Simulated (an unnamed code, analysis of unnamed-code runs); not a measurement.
# Can an added electron hop between Fe atoms in K4Fe2O5 (P2_1/c)?

Aim: the energy barrier that a trapped electron meets when it moves from one Fe atom to another one nearby in K4Fe2O5 (P2_1/c). The model is a cell of 66 host atoms.

Method: plane-wave PAW DFT, PBEsol+U; relaxation of all atoms of a supercell at fixed charge in a uniform background; PAW set soft_1, in the unnamed code.

## Step 1: Starting point

The cell holds 66 atoms: 24 K, 12 Fe and 30 O. Cell: a = 14.049 Å, b = 8.709 Å, c = 9.992 Å, α = 79.6°, β = 102.9°, γ = 111.9°. It derives from K4Fe2O5 (space group P2_1/c). Nearest the centre at fractional (0.456, 0.411, 0.750): O47 at 0.78 Å, Fe26 at 1.78 Å, Fe32 at 1.78 Å, O64 at 2.55 Å, O53 at 2.62 Å, K8 at 2.83 Å, K20 at 2.86 Å, K11 at 2.95 Å.

Hubbard terms: Fe d 5.0 eV. They were chosen, not fitted, to curb self-interaction in the shells named, the trial site's among them. The two sites are Fe32 and Fe26. The cell's shortest repeat is 8.7 Å. The host's moments were started ferromagnetic, high spin; both sites carry the same spin direction.

## Step 2: The cell without the carrier

The neutral cell is relaxed first, from small random displacements, so that bond lengths and moments with the carrier can be set beside those of a relaxed cell without it.

The input, neutral.relax/input.yaml:

```yaml
crystal:
  lattice:
    - [12.7289732, 5.94492745, -0.02100428]
    - [-6.3644866, 5.94492745, 0.01050214]
    - [-2.45292738, 0.0, 9.68671688]
  atoms:
    - { symbol: K, position: [0.215345, 0.161991, 0.01721] }
    - { symbol: K, position: [0.548678, 0.828658, 0.01721] }
    - { symbol: K, position: [0.882011, 0.495324, 0.01721] }
    - { symbol: K, position: [0.227476, 0.362608, 0.337249] }
    - { symbol: K, position: [0.560809, 0.029275, 0.337249] }
    - { symbol: K, position: [0.894143, 0.695941, 0.337249] }
    - { symbol: K, position: [0.117989, 0.504676, 0.98279] }
    - { symbol: K, position: [0.451322, 0.171342, 0.98279] }
    - { symbol: K, position: [0.784655, 0.838009, 0.98279] }
    - { symbol: K, position: [0.000753, 0.909163, 0.837249] }
    - { symbol: K, position: [0.334087, 0.575829, 0.837249] }
    - { symbol: K, position: [0.66742, 0.242496, 0.837249] }
    - { symbol: K, position: [0.105857, 0.304059, 0.662751] }
    - { symbol: K, position: [0.439191, 0.970725, 0.662751] }
    - { symbol: K, position: [0.772524, 0.637392, 0.662751] }
    - { symbol: K, position: [0.202879, 0.674456, 0.48279] }
    - { symbol: K, position: [0.536212, 0.341123, 0.48279] }
    - { symbol: K, position: [0.869546, 0.00779, 0.48279] }
    - { symbol: K, position: [0.130454, 0.99221, 0.51721] }
    - { symbol: K, position: [0.463788, 0.658877, 0.51721] }
    - { symbol: K, position: [0.797121, 0.325544, 0.51721] }
    - { symbol: K, position: [0.33258, 0.757504, 0.162751] }
    - { symbol: K, position: [0.665913, 0.424171, 0.162751] }
    - { symbol: K, position: [0.999247, 0.090837, 0.162751] }
    - { symbol: Fe, position: [0.007922, 0.608611, 0.655768], spin: 5.0 }
    - { symbol: Fe, position: [0.341255, 0.275278, 0.655768], spin: 5.0 }
    - { symbol: Fe, position: [0.674589, 0.941944, 0.655768], spin: 5.0 }
    - { symbol: Fe, position: [0.0969, 0.786567, 0.155768], spin: 5.0 }
    - { symbol: Fe, position: [0.430233, 0.453234, 0.155768], spin: 5.0 }
    - { symbol: Fe, position: [0.763567, 0.1199, 0.155768], spin: 5.0 }
    - { symbol: Fe, position: [0.236433, 0.8801, 0.844232], spin: 5.0 }
    - { symbol: Fe, position: [0.569767, 0.546766, 0.844232], spin: 5.0 }
    - { symbol: Fe, position: [0.9031, 0.213433, 0.844232], spin: 5.0 }
    - { symbol: Fe, position: [0.325411, 0.058056, 0.344232], spin: 5.0 }
    - { symbol: Fe, position: [0.658745, 0.724722, 0.344232], spin: 5.0 }
    - { symbol: Fe, position: [0.992078, 0.391389, 0.344232], spin: 5.0 }
    - { symbol: O, position: [0.085174, 0.559717, 0.230275] }
    - { symbol: O, position: [0.418508, 0.226384, 0.230275] }
    - { symbol: O, position: [0.751841, 0.89305, 0.230275] }
    - { symbol: O, position: [0.248159, 0.10695, 0.769725] }
    - { symbol: O, position: [0.581492, 0.773616, 0.769725] }
    - { symbol: O, position: [0.914826, 0.440283, 0.769725] }
    - { symbol: O, position: [0.299073, 0.462101, 0.097473] }
    - { symbol: O, position: [0.632407, 0.128767, 0.097473] }
    - { symbol: O, position: [0.96574, 0.795434, 0.097473] }
    - { symbol: O, position: [0.155247, 0.699862, 0.730275] }
    - { symbol: O, position: [0.48858, 0.366528, 0.730275] }
    - { symbol: O, position: [0.821913, 0.033195, 0.730275] }
    - { symbol: O, position: [0.041709, 0.219465, 0.402527] }
    - { symbol: O, position: [0.375043, 0.886131, 0.402527] }
    - { symbol: O, position: [0.708376, 0.552798, 0.402527] }
    - { symbol: O, position: [0.166667, 0.833333, 0.0] }
    - { symbol: O, position: [0.5, 0.5, 0.0] }
    - { symbol: O, position: [0.833333, 0.166667, 0.0] }
    - { symbol: O, position: [0.03426, 0.204566, 0.902527] }
    - { symbol: O, position: [0.367593, 0.871233, 0.902527] }
    - { symbol: O, position: [0.700927, 0.537899, 0.902527] }
    - { symbol: O, position: [0.178087, 0.966805, 0.269725] }
    - { symbol: O, position: [0.51142, 0.633472, 0.269725] }
    - { symbol: O, position: [0.844753, 0.300138, 0.269725] }
    - { symbol: O, position: [0.0, 0.5, 0.5] }
    - { symbol: O, position: [0.333333, 0.166667, 0.5] }
    - { symbol: O, position: [0.666667, 0.833333, 0.5] }
    - { symbol: O, position: [0.291624, 0.447202, 0.597473] }
    - { symbol: O, position: [0.624957, 0.113869, 0.597473] }
    - { symbol: O, position: [0.958291, 0.780535, 0.597473] }
basis:
  ecutwfc: 420
  xc_grid: 2
hamiltonian:
  xc: pbesol
  hubbard:
    sites: [{ species: Fe, l: d, u_eff: 5.0 }]
    projectors: ortho-atomic
  pseudopotentials: { kind: paw, paw: { folder: soft_1 }, xc_functional: pbe }
kpoints:
  mp_grid: { grid: [1, 1, 1] }
magnetization:
  spin_polarized: true
  initial_magnetization: 60
  spin_locking: { lock_magnetization: hard }
scf:
  occupations: { method: fermi_dirac, width: 0.01 }
  max_iter: 120
  lower_state_search: "off"
output:
  forces: true
relax:
  f_tol: 0.02
  max_steps: 70
  random_displacement: { amplitude: 0.04, seed: 6601 }
checkpoint:
  write: "../neutral.relax.run"
  compress: false
  write_wavefunctions: true
  write_every: 100000
```

On the command line:

```console
dft run input.yaml --threads 32 --pin off --max-ram 84787MiB --backend cuda --events-out ev --progress --plain --runs-dir out --max-vram 78GiB
```

Numbers of over 12 decimals in the logs are rounded to 6 here.

Log:

```text
[... repeated set-up lines and file paths are left out, and long positions are rounded to six places ...]
Engine: dft, aarch64-unknown-linux-gnu
Pseudopotentials: kind: paw
Pseudopotential: K, paw, valence charge 9, recommended cutoff 420 eV (normal), soft_1/K.paw
Pseudopotential: Fe, paw, valence charge 16, recommended cutoff 420 eV (normal), soft_1/Fe.paw
Pseudopotential: O, paw, valence charge 6, recommended cutoff 420 eV (normal), soft_1/O.paw
Functional definition: PBEsol
  exchange = pbesol_x
  correlation = pbesol_c
[...]
Crystal: 66 atoms, lattice volume = 1099.072 Å³
Basis set: ecut = 420 eV, 21501 PW (Γ), exchange–correlation on 192×120×144 points (8 copies of the dense FFT grid, shifted against one another)
Bands: 390, of which v1, the nominal top of the filled ones, is band 294 counted from 1 (293 counted from 0)
Symmetry: 1 space group operations
k-points: 1
Non-local potential: K, projectors of the file, l = 0: 3, l = 1: 2, l = 2: 2
Non-local potential: Fe, projectors of the file, l = 0: 3, l = 1: 2, l = 2: 3, l = 3: 1
Non-local potential: O, projectors of the file, l = 0: 2, l = 1: 2, l = 2: 1
PAW form: soft (Blöchl's): semilocal exchange-correlation on the pseudo side does not see the compensation charge
PAW frozen core: K, regenerated for the run's functional, and the local potential with it (the file was generated under x = pbe(κ = 0.804, μ = 0.219515), c = pbe(β = 0.066725))
[...]
Internal energy: -106585.270784 eV  (E = F + TS)
E sigma→0 (E₀):  -106585.270784 eV
Fermi energy:    7.237386 (↑ 7.471337, ↓ 6.779557) eV
--- Per-component energies (eV) ---
  E_band       = -7271.186716
  E_kinetic    = 14976.542483
  E_local      = -66711.064064  (includes V_loc(G=0)·N_el)
  E_nonlocal   = 5396.743859
  E_hartree    = 26663.842014
  E_xc         = -6630.873639
  E_vxc        = -8337.990873  (∫ρ·V_xc dr)
  E_hubbard    = 23.825264  (on-site DFT+U / exact-exchange correction)
  E_vhub       = -130.962703  (the Hubbard potential's part of the band-sum identity)
  E_paw        = -39153.422281  (= ΣΔE_a)
  E_vpaw       = -5792.152273  (= ΣTr[D̂ρ^β])
  E_aug_tail   = 0.012066  (compensation charges beyond the density's cutoff)
  E_ewald      = -41156.674795
  E_core_change = 5.798308  (= ΣΔE_core)
  E_smearing   = -0.000000  (= −TS)
  E_closure    = -0.000000  (closes the sum)
  Σ components = -106585.270784   (vs F -106585.270784, Δ=0.00e0)
--- Forces (eV/Å), atoms counted from 1 ---
  atom   1  K      0.00138168    -0.00136915    -0.00151527
  atom   2  K      0.00077816     0.00081097    -0.00123639
  [... 4 atoms left out ...]
  [... 60 more lines of this table ...]
  max |Σ_I F_I| component: 8.49e-5 eV/Å
--- Band table (eV) ---
  k-point 0 ↑: bands = ["-84.2416", "-84.2412", "-84.2411", "-84.2411", "-84.2410", "-84.2410", "-84.2405", "-84.2405", "-84.2405", [... rest cut ...]
  k-point 0 ↓: bands = ["-79.4773", "-79.4770", "-79.4768", "-79.4768", "-79.4767", "-79.4767", "-79.4765", "-79.4764", "-79.4764", [... rest cut ...]
Occupation matrices written to <dir>
--- Relaxed structure (5 steps of the walk, 5 accepted, 0 SCFs on fresh bases) ---
  F+E_penalty+E_count = -106585.27078445 eV   max|allowed force component| = 4.165e-3 eV/Å
  atoms:
    - { symbol: K, position: [0.215560, 0.162352, 0.016685] }
    - { symbol: K, position: [0.548859, 0.828894, 0.016751] }
    [... 4 atoms left out ...]
  [... 60 more lines of this table ...]
[key lines of the parts left out:]
SCF converged after 9 iterations
Magnetization: 60.0000 μB (324.0000 up, 264.0000 down)
Free energy (F): -106585.270784 eV
```

The job ended after 5.7 s (1 × NVIDIA GB200 with 32 threads of Arm Neoverse V2, shared host; peak memory 1.5 GiB; 22 s of CPU time).

The largest displacement from an ideal site is 0.010 Å.

## Step 3: The electron on the first site

The nearest neighbour or neighbours of the site start displaced and the site's starting moment is changed by the carrier's spin, since a carrier doesn't trap itself in the undistorted lattice.

The input, A.relax/input.yaml:

```yaml
crystal:
  lattice:
    - [12.7289732, 5.94492745, -0.02100428]
    - [-6.3644866, 5.94492745, 0.01050214]
    - [-2.45292738, 0.0, 9.68671688]
  atoms:
    - { symbol: K, position: [0.21556, 0.162352, 0.016685] }
    - { symbol: K, position: [0.548859, 0.828894, 0.016751] }
    - { symbol: K, position: [0.882254, 0.495805, 0.016647] }
    - { symbol: K, position: [0.227227, 0.362378, 0.337342] }
    - { symbol: K, position: [0.560556, 0.029088, 0.337295] }
    - { symbol: K, position: [0.89385, 0.695894, 0.337216] }
    - { symbol: K, position: [0.118538, 0.504398, 0.983762] }
    - { symbol: K, position: [0.451838, 0.170872, 0.983925] }
    - { symbol: K, position: [0.78517, 0.83775, 0.98379] }
    - { symbol: K, position: [0.001063, 0.910235, 0.837354] }
    - { symbol: K, position: [0.334331, 0.576623, 0.837492] }
    - { symbol: K, position: [0.66763, 0.243499, 0.837414] }
    - { symbol: K, position: [0.106894, 0.304175, 0.663164] }
    - { symbol: K, position: [0.440242, 0.970572, 0.663243] }
    - { symbol: K, position: [0.773605, 0.637509, 0.663257] }
    - { symbol: K, position: [0.203611, 0.674144, 0.483713] }
    - { symbol: K, position: [0.536992, 0.340785, 0.483869] }
    - { symbol: K, position: [0.870262, 0.007593, 0.483701] }
    - { symbol: K, position: [0.130489, 0.992602, 0.516683] }
    - { symbol: K, position: [0.463846, 0.659106, 0.516706] }
    - { symbol: K, position: [0.797154, 0.32581, 0.51673] }
    - { symbol: K, position: [0.332964, 0.756419, 0.163073] }
    - { symbol: K, position: [0.666374, 0.423159, 0.163132] }
    - { symbol: K, position: [0.999706, 0.089981, 0.162971] }
    - { symbol: Fe, position: [0.008311, 0.608555, 0.656064], spin: 5.0 }
    - { symbol: Fe, position: [0.341694, 0.275099, 0.656205], spin: 5.0 }
    - { symbol: Fe, position: [0.674976, 0.941787, 0.656197], spin: 5.0 }
    - { symbol: Fe, position: [0.097354, 0.786741, 0.156105], spin: 5.0 }
    - { symbol: Fe, position: [0.430697, 0.453227, 0.156257], spin: 5.0 }
    - { symbol: Fe, position: [0.764007, 0.120015, 0.156114], spin: 5.0 }
    - { symbol: Fe, position: [0.236736, 0.880029, 0.844284], spin: 5.0 }
    - { symbol: Fe, position: [0.570063, 0.54666, 0.8444], spin: 4.0 }
    - { symbol: Fe, position: [0.90341, 0.213468, 0.844297], spin: 5.0 }
    - { symbol: Fe, position: [0.325848, 0.058117, 0.344386], spin: 5.0 }
    - { symbol: Fe, position: [0.659141, 0.724845, 0.344382], spin: 5.0 }
    - { symbol: Fe, position: [0.99242, 0.391549, 0.344275], spin: 5.0 }
    - { symbol: O, position: [0.086066, 0.559969, 0.23069] }
    - { symbol: O, position: [0.419616, 0.226567, 0.230956] }
    - { symbol: O, position: [0.752798, 0.893279, 0.230799] }
    - { symbol: O, position: [0.24792, 0.10675, 0.769676] }
    - { symbol: O, position: [0.582036, 0.787412, 0.765067] }
    - { symbol: O, position: [0.91462, 0.44018, 0.76962] }
    - { symbol: O, position: [0.299107, 0.46121, 0.097915] }
    - { symbol: O, position: [0.632428, 0.127999, 0.097738] }
    - { symbol: O, position: [0.965808, 0.79489, 0.097682] }
    - { symbol: O, position: [0.155726, 0.699115, 0.730631] }
    - { symbol: O, position: [0.484071, 0.354575, 0.723676] }
    - { symbol: O, position: [0.822407, 0.032482, 0.730727] }
    - { symbol: O, position: [0.041729, 0.218898, 0.402403] }
    - { symbol: O, position: [0.375065, 0.885369, 0.40246] }
    - { symbol: O, position: [0.708417, 0.552168, 0.402538] }
    - { symbol: O, position: [0.167048, 0.833359, 0.00021] }
    - { symbol: O, position: [0.495972, 0.497046, 0.009983] }
    - { symbol: O, position: [0.833742, 0.16681, 0.00023] }
    - { symbol: O, position: [0.034996, 0.205461, 0.902622] }
    - { symbol: O, position: [0.368274, 0.871868, 0.90269] }
    - { symbol: O, position: [0.710231, 0.538049, 0.906596] }
    - { symbol: O, position: [0.178425, 0.967612, 0.26978] }
    - { symbol: O, position: [0.511712, 0.634226, 0.269816] }
    - { symbol: O, position: [0.844972, 0.300939, 0.26978] }
    - { symbol: O, position: [0.000374, 0.500015, 0.500192] }
    - { symbol: O, position: [0.333771, 0.166519, 0.500348] }
    - { symbol: O, position: [0.667084, 0.833288, 0.500314] }
    - { symbol: O, position: [0.292421, 0.447787, 0.59801] }
    - { symbol: O, position: [0.625689, 0.114446, 0.597972] }
    - { symbol: O, position: [0.95904, 0.781248, 0.597897] }
total_charge: -1
basis:
  ecutwfc: 420
  xc_grid: 2
hamiltonian:
  xc: pbesol
  hubbard:
    sites: [{ species: Fe, l: d, u_eff: 5.0 }]
    projectors: ortho-atomic
  pseudopotentials: { kind: paw, paw: { folder: soft_1 }, xc_functional: pbe }
kpoints:
  mp_grid: { grid: [1, 1, 1] }
magnetization:
  spin_polarized: true
  initial_magnetization: 59
  spin_locking: { lock_magnetization: hard }
scf:
  occupations: { method: fermi_dirac, width: 0.01 }
  max_iter: 120
  lower_state_search: "off"
output:
  forces: true
relax:
  f_tol: 0.015
  max_steps: 70
  escape_saddle: false
checkpoint:
  write: "../A.relax.run"
  compress: false
  write_wavefunctions: true
  write_every: 100000
```

Log:

```text
[...]
Crystal: 66 atoms, lattice volume = 1099.072 Å³
Basis set: ecut = 420 eV, 21501 PW (Γ), exchange–correlation on 192×120×144 points (8 copies of the dense FFT grid, shifted against one another)
Bands: 390, of which v1, the nominal top of the filled ones, is band 295 counted from 1 (294 counted from 0)
Symmetry: 1 space group operations
[...]
k-points: 1
[...]
Starting moments: Σ|m| = 59 μB on 12 of 66 sites
[...]
SCF iter   1: F=—  HF=-106608.921329 eV  |Δ(HF+E_count)|=         —  Δρ=4.87e-2 (↑4.87e-2 ↓4.29e-2)  dr2=1.49e2  dr2_m=2.84e0  M=59.000 μB ∫|m|=59.134 μB  Hψ=2959
[...]
SCF iter   2: F=—  HF=-106585.731804 eV  |Δ(HF+E_count)|=    2.32e1  Δρ=2.38e-2 (↑2.22e-2 ↓2.38e-2)  dr2=4.38e1  dr2_m=1.35e0  M=59.000 μB ∫|m|=59.279 μB  Hψ=1513
[...]
SCF iter  39: F=-106577.551248 eV  HF=-106577.551248 eV  |Δ(HF+E_count)|=   1.03e-6  Δρ=1.09e-5 (↑4.76e-6 ↓1.09e-5)  dr2=1.72e-6  dr2_m=1.87e-7  M=59.000 μB ∫|m|=59.125 μB  Hψ=2328
SCF 1 converged in 39 iterations: F = -106577.551248 eV  dr2 = 1.72e-6
[...]
relax step   1: F+E_penalty+E_count = -106577.55124795 eV  Δ(F+E_penalty+E_count) = +0.000e0 eV  max|allowed force component| = 9.569e-1 eV/Å  Δτ_max = 0.0000 Å  (39 SCF iters, dr2 threshold 5.63e-6 eV, accepted)
[...]
relax step   2: F+E_penalty+E_count = -106577.55950299 eV  Δ(F+E_penalty+E_count) = -8.255e-3 eV  max|allowed force component| = 7.295e-1 eV/Å  Δτ_max = 0.1978 Å  (11 SCF iters, dr2 threshold 5.72e-5 eV, accepted)
relax step   3: F+E_penalty+E_count = -106577.76322925 eV  Δ(F+E_penalty+E_count) = -2.037e-1 eV  max|allowed force component| = 3.039e-1 eV/Å  Δτ_max = 0.0962 Å  (11 SCF iters, dr2 threshold 3.33e-5 eV, accepted)
relax step   4: F+E_penalty+E_count = -106577.77720408 eV  Δ(F+E_penalty+E_count) = -1.397e-2 eV  max|allowed force component| = 1.691e-1 eV/Å  Δτ_max = 0.0200 Å  (8 SCF iters, dr2 threshold 1.60e-5 eV, accepted)
relax step   5: F+E_penalty+E_count = -106577.78240719 eV  Δ(F+E_penalty+E_count) = -5.203e-3 eV  max|allowed force component| = 6.159e-2 eV/Å  Δτ_max = 0.0185 Å  (10 SCF iters, dr2 threshold 4.97e-6 eV, accepted)
relax step   6: F+E_penalty+E_count = -106577.78377672 eV  Δ(F+E_penalty+E_count) = -1.370e-3 eV  max|allowed force component| = 2.410e-2 eV/Å  Δτ_max = 0.0107 Å  (17 SCF iters, dr2 threshold 5.03e-7 eV, accepted)
[...]
SCF iter   3: F=—  HF=-106577.777017 eV  |Δ(HF+E_count)|=   3.18e-5  Δρ=4.51e-5 (↑2.63e-5 ↓4.51e-5)  dr2=4.30e-5  dr2_m=3.20e-6  M=59.000 μB ∫|m|=59.128 μB  Hψ=1222
[...]
SCF iter   5: F=—  HF=-106577.783984 eV  |Δ(HF+E_count)|=   1.71e-6  Δρ=1.18e-5 (↑5.67e-6 ↓1.18e-5)  dr2=2.23e-6  dr2_m=2.12e-7  M=59.000 μB ∫|m|=59.128 μB  Hψ=1222
[...]
SCF iter  15: F=—  HF=-106577.784002 eV  |Δ(HF+E_count)|=   1.24e-6  Δρ=3.42e-6 (↑2.73e-6 ↓3.42e-6)  dr2=3.25e-7  dr2_m=1.24e-8  M=59.000 μB ∫|m|=59.128 μB  Hψ=1660
[...]
SCF iter  17: F=-106577.784003 eV  HF=-106577.784003 eV  |Δ(HF+E_count)|=   1.11e-7  Δρ=1.68e-6 (↑1.07e-6 ↓1.68e-6)  dr2=7.25e-8  dr2_m=2.95e-9  M=59.000 μB ∫|m|=59.128 μB  Hψ=2035
SCF 7 converged in 17 iterations: F = -106577.784003 eV  dr2 = 7.25e-8
relax step   7: F+E_penalty+E_count = -106577.78400267 eV  Δ(F+E_penalty+E_count) = -2.260e-4 eV  max|allowed force component| = 6.338e-3 eV/Å  Δτ_max = 0.0030 Å  (17 SCF iters, accepted)
[...]
NSCF: frozen V_eff on 1 k-points
[...]
SCF converged after 17 iterations
[...]
Magnetization: 59.0000 μB (324.0000 up, 265.0000 down)
Absolute magnetization: 59.1295 μB (∫|ρ↑−ρ↓|, with the PAW one-centre terms)
[...]
Per-site moments (μB) at R_I (Å): [(0.00398187, 1.079817), (0.004862, 1.096066), (0.00285138, 1.051048), [... 6 left out ...]
Free energy (F): -106577.784003 eV
[...]
Internal energy: -106577.784003 eV  (E = F + TS)
E sigma→0 (E₀):  -106577.784003 eV
Fermi energy:    7.403483 (↑ 7.563756, ↓ 7.403483) eV
[...]
--- Forces (eV/Å), atoms counted from 1 ---
  atom   1  K     -0.00079639     0.00072953     0.00074803
  atom   2  K      0.00252636    -0.00220470    -0.00010601
  [... 4 atoms left out ...]
  [... 60 more lines of this table ...]
  max |Σ_I F_I| component: 4.93e-5 eV/Å
--- Band table (eV) ---
[...]
Occupation matrices written to <dir>
--- Relaxed structure (7 steps of the walk, 7 accepted, 0 SCFs on fresh bases) ---
  F+E_penalty+E_count = -106577.78400267 eV   max|allowed force component| = 6.338e-3 eV/Å
  atoms:
    - { symbol: K, position: [0.216601, 0.161719, 0.018183] }
    - { symbol: K, position: [0.549975, 0.825650, 0.013508] }
    [... 4 atoms left out ...]
  [... 60 more lines of this table ...]
```

The job ended after 9.6 s (1 × NVIDIA GB200 with 32 threads; peak memory 1.4 GiB; 35 s of CPU time).

Relaxation path:

| step | energy less that of the first step (eV) | largest force component (eV/Å) |
| --- | --- | --- |
| 1 | 0.0000 | 0.9569 |
| 2 | -0.0083 | 0.7295 |
| 3 | -0.2120 | 0.3039 |
| 4 | -0.2260 | 0.1691 |
| 5 | -0.2312 | 0.0616 |
| 6 | -0.2325 | 0.0241 |
| 7 | -0.2328 | 0.0063 |

The atoms that moved most (Å):

| atom | dx | dy | dz | length |
| --- | --- | --- | --- | --- |
| O47 | 0.038 | -0.059 | 0.082 | 0.108 |
| K20 | 0.007 | 0.027 | 0.104 | 0.107 |
| K23 | -0.038 | 0.019 | -0.089 | 0.098 |
| Fe32 | 0.090 | -0.006 | -0.027 | 0.094 |
| K14 | -0.008 | 0.080 | 0.034 | 0.087 |
| O65 | -0.016 | 0.064 | -0.057 | 0.087 |
| O41 | 0.001 | 0.053 | 0.067 | 0.085 |
| O57 | 0.016 | 0.053 | -0.046 | 0.072 |

The moves above count from the input, in which the site's nearest neighbours were already displaced; the distances below compare with the cell without the carrier.

Distances from Fe32 without and with the electron:

| atom | without (Å) | with (Å) |
| --- | --- | --- |
| O57 | 1.83 | 1.91 |
| O53 | 1.93 | 2.07 |
| O41 | 1.94 | 2.12 |
| O47 | 1.95 | 2.04 |

The largest changes of the moments are -0.42 μB on Fe32, -0.16 μB on O57 and -0.05 μB on O47. The largest part sits on the chosen site.

(Continued in part 2 of 2.)

[Logs are printed without paths, hosts, clocks, repeated set-up lines and the standing remarks that a program may print on its own settings, such as how far it seeks lower states.]

[Hosts, paths, dates, database ids (printed as entryN), source tags and the programs' standing remarks are cut or masked in the printed files.]
